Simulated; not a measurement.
# Which metal contacts 2H-MoS2? The Schottky-Mott estimate

If a metal and one layer of 2H-MoS2 lined up by their vacuum levels alone, the barrier for electrons would be the work function less the affinity, and that for holes the ionisation energy less the work function. What does that give for common contact metals?

How it was computed: unnamed code, plane waves with PAW datasets (the program's set soft_2), PBE. Layers: cell and atoms relaxed with a dispersion term, band edges read against the vacuum level. Here the gap is 1.78 eV, the ionisation energy 5.92 eV and the affinity 4.14 eV. Metals: relaxed slabs of 7 layers at the tabulated experimental lattice constant, Fermi-Dirac smearing of 0.1 eV, Ni with spin. Labels allow 0.1 eV either way.

What came out:

| metal | work function (eV) | barrier for electrons (eV) | barrier for holes (eV) | by the rule |
| --- | --- | --- | --- | --- |
| Sc(0001) | 3.59 | −0.55 | 2.33 | no barrier for electrons |
| Al(111) | 4.03 | −0.11 | 1.89 | no barrier for electrons |
| Hf(0001) | 4.33 | 0.19 | 1.59 | favours electrons |
| Ti(0001) | 4.37 | 0.23 | 1.55 | favours electrons |
| Ag(111) | 4.49 | 0.35 | 1.43 | favours electrons |
| Mo(110) | 4.56 | 0.42 | 1.36 | favours electrons |
| Cu(111) | 4.82 | 0.68 | 1.10 | favours electrons |
| W(110) | 4.84 | 0.70 | 1.08 | favours electrons |
| Ru(0001) | 5.01 | 0.87 | 0.91 | mid-gap |
| Ni(111) | 5.06 | 0.92 | 0.86 | mid-gap |
| Pd(111) | 5.24 | 1.10 | 0.68 | favours holes |
| Au(111) | 5.27 | 1.13 | 0.65 | favours holes |
| Pt(111) | 5.71 | 1.57 | 0.21 | favours holes |

**Answer.** By the rule the Fermi level lies over the conduction edge for 2, inside the gap for 11 and under the valence edge for 0 of the 13 metals. The middle of the gap lies 5.03 eV under the vacuum level: metals with a smaller work function favour electrons, those with a larger one holes. Worked for Cu(111): 4.82 − 4.14 = 0.68 eV and 5.92 − 4.82 = 1.10 eV, which add up to the gap, 1.78 eV.

**Limits.** This is the limit without any interaction. A real contact lowers the metal's work function by compressing its electron tail, moves charge and can pin the Fermi level, so barriers at bonded contacts depend far less on the metal; van der Waals contacts come nearer to the rule. The layer is built from a prototype, and its stability was not tested. PBE gaps usually lie under quasiparticle gaps, which makes the two barriers together too small, and a missing barrier can be an artefact of that. Spin-orbit coupling is left out; in such layers it splits the valence bands and can move the edges by a tenth of an eV or more. The table is a selection: not every member that was run is listed.

Wall times in the study that this comes from, which may hold more runs than are used here, on shared hosts:

| run | level | formula | atoms | k-mesh | cutoff | hardware | runs | wall time |
| --- | --- | --- | --- | --- | --- | --- | --- | --- |
| cell relaxation | PBE-D3(BJ) | MoS2 | 3 | 12×12×1 | 420 eV | 2 threads of Arm Neoverse N1 | 1 | 53 s |
| SCF, bands and DOS | PBE-D3(BJ) | MoS2 | 3 | 18×18×1 | 420 eV | 2 threads of Arm Neoverse N1 | 2 | 32 to 36 s each |
| SCF and bands | PBE-D3(BJ) | MoS2 | 3 | 18×18×1 | 420 eV | 2 threads of Arm Neoverse N1 | 4 | 20 to 21 s each |
| SCF and bands | PBE, spin-orbit | MoS2 | 3 | 12×12×1 | 420 eV | 2 threads of Arm Neoverse N1 | 2 | 61 to 73 s each |
| SCF | PBE | Sc | 7 | 14×14×1 | 420 eV to 1350 eV | 2 threads of Intel Xeon 6975P-C (Granite Rapids) | 3 | 40 s to 3.2 min each |
| SCF | LDA | Sc | 7 | 14×14×1 | 420 eV to 1061.2 eV | 2 threads of Intel Xeon 6975P-C (Granite Rapids) | 2 | 42 s to 3.1 min each |
| SCF | PBEsol | Sc | 7 | 14×14×1 | 420 eV | 2 threads of Intel Xeon 6975P-C (Granite Rapids) | 1 | 42 s |
| SCF | RPBE | Sc | 7 | 14×14×1 | 420 eV | 2 threads of Intel Xeon 6975P-C (Granite Rapids) | 1 | 43 s |
| SCF | r2SCAN | Sc | 7 | 14×14×1 | 500 eV | 2 threads of Intel Xeon 6975P-C (Granite Rapids) | 1 | 67 s |
| relaxation of atoms | PBE | Sc | 7 | 14×14×1 | 420 eV | 2 threads of Intel Xeon 6975P-C (Granite Rapids) | 1 | 50 s |
| SCF | PBE | Al | 7 | 16×16×1 | 420 eV to 570 eV | 2 threads of Arm Neoverse V2 | 3 | 8.6 to 12 s each |
| SCF | LDA | Al | 7 | 16×16×1 | 420 eV to 598.7 eV | 2 threads of Arm Neoverse V2 | 2 | 8.1 to 12 s each |
| SCF | PBEsol | Al | 7 | 16×16×1 | 420 eV | 2 threads of Arm Neoverse V2 | 1 | 7.6 s |
| SCF | RPBE | Al | 7 | 16×16×1 | 420 eV | 2 threads of Arm Neoverse V2 | 1 | 7.6 s |
| SCF | r2SCAN | Al | 7 | 16×16×1 | 500 eV | 2 threads of Arm Neoverse V2 | 1 | 16 s |
| relaxation of atoms | PBE | Al | 7 | 16×16×1 | 420 eV | 2 threads of Arm Neoverse V2 | 1 | 13 s |
| SCF | PBE | Hf | 7 | 15×15×1 | 420 eV to 1230 eV | 4 threads of Intel Xeon 6975P-C (Granite Rapids) | 3 | 51 s to 2.9 min each |
| SCF | LDA | Hf | 7 | 15×15×1 | 420 eV to 789.1 eV | 4 threads of Intel Xeon 6975P-C (Granite Rapids) | 2 | 45 to 48 s each |
| SCF | PBEsol | Hf | 7 | 15×15×1 | 420 eV | 4 threads of Intel Xeon 6975P-C (Granite Rapids) | 1 | 49 s |
| SCF | RPBE | Hf | 7 | 15×15×1 | 420 eV | 4 threads of Intel Xeon 6975P-C (Granite Rapids) | 1 | 49 s |
| SCF | r2SCAN | Hf | 7 | 15×15×1 | 500 eV | 4 threads of Intel Xeon 6975P-C (Granite Rapids) | 1 | 85 s |
| relaxation of atoms | PBE | Hf | 7 | 15×15×1 | 420 eV | 4 threads of Intel Xeon 6975P-C (Granite Rapids) | 1 | 2.8 min |
| SCF | PBE, spin-orbit | Hf | 7 | 15×15×1 | 420 eV | 4 threads of Intel Xeon 6975P-C (Granite Rapids) | 1 | 5.3 min |
| SCF | PBE | Ti | 7 | 16×16×1 | 420 eV to 1230 eV | 2 threads of Arm Neoverse N1 | 3 | 63 s to 7.6 min each |
| SCF | LDA | Ti | 7 | 16×16×1 | 420 eV to 1142.9 eV | 2 threads of Arm Neoverse N1 | 2 | 63 s to 6.5 min each |
| SCF | PBEsol | Ti | 7 | 16×16×1 | 420 eV | 2 threads of Arm Neoverse N1 | 1 | 62 s |
| SCF | RPBE | Ti | 7 | 16×16×1 | 420 eV | 2 threads of Arm Neoverse N1 | 1 | 60 s |
| SCF | r2SCAN | Ti | 7 | 16×16×1 | 500 eV | 2 threads of Arm Neoverse N1 | 1 | 2.1 min |
| relaxation of atoms | PBE | Ti | 7 | 16×16×1 | 420 eV | 2 threads of Arm Neoverse N1 | 1 | 3.1 min |
| SCF | PBE | various | 7 | 16×16×1 to 18×18×1 | 420 eV to 1800 eV | 4 threads of Arm Neoverse N1 | 24 | 37 s to 23 min each |
| SCF | LDA | various | 7 | 16×16×1 to 18×18×1 | 420 eV to 1251.7 eV | 4 threads of Arm Neoverse N1 | 16 | 36 s to 5.9 min each |
| SCF | PBEsol | various | 7 | 16×16×1 to 18×18×1 | 420 eV | 4 threads of Arm Neoverse N1 | 8 | 37 s to 1.7 min each |
| SCF | RPBE | various | 7 | 16×16×1 to 18×18×1 | 420 eV | 4 threads of Arm Neoverse N1 | 8 | 36 s to 1.7 min each |
| SCF | r2SCAN | various | 7 | 16×16×1 to 18×18×1 | 500 eV | 4 threads of Arm Neoverse N1 | 8 | 73 s to 3.1 min each |
| relaxation of atoms | PBE | various | 7 | 16×16×1 to 18×18×1 | 420 eV | 4 threads of Arm Neoverse N1 | 8 | 82 s to 4.4 min each |
| SCF | PBE, spin-orbit | various | 7 | 16×16×1 to 17×17×1 | 420 eV | 4 threads of Arm Neoverse N1 | 7 | 4.8 to 13 min each |
| SCF | PBE, spin-polarised | Ni | 7 | 19×19×1 | 420 eV to 1400 eV | 4 threads of Arm Neoverse N1 | 2 | 2.9 to 15 min each |
| SCF | LDA, spin-polarised | Ni | 7 | 19×19×1 | 420 eV to 1333.4 eV | 4 threads of Arm Neoverse N1 | 2 | 3.7 to 14 min each |
| SCF | PBEsol, spin-polarised | Ni | 7 | 19×19×1 | 420 eV | 4 threads of Arm Neoverse N1 | 1 | 2.9 min |
| SCF | RPBE, spin-polarised | Ni | 7 | 19×19×1 | 420 eV | 4 threads of Arm Neoverse N1 | 1 | 2.8 min |
| SCF | r2SCAN, spin-polarised | Ni | 7 | 19×19×1 | 500 eV | 4 threads of Arm Neoverse N1 | 1 | 34 min |
| relaxation of atoms | PBE, spin-polarised | Ni | 7 | 19×19×1 | 420 eV | 4 threads of Arm Neoverse N1 | 1 | 4.9 min |
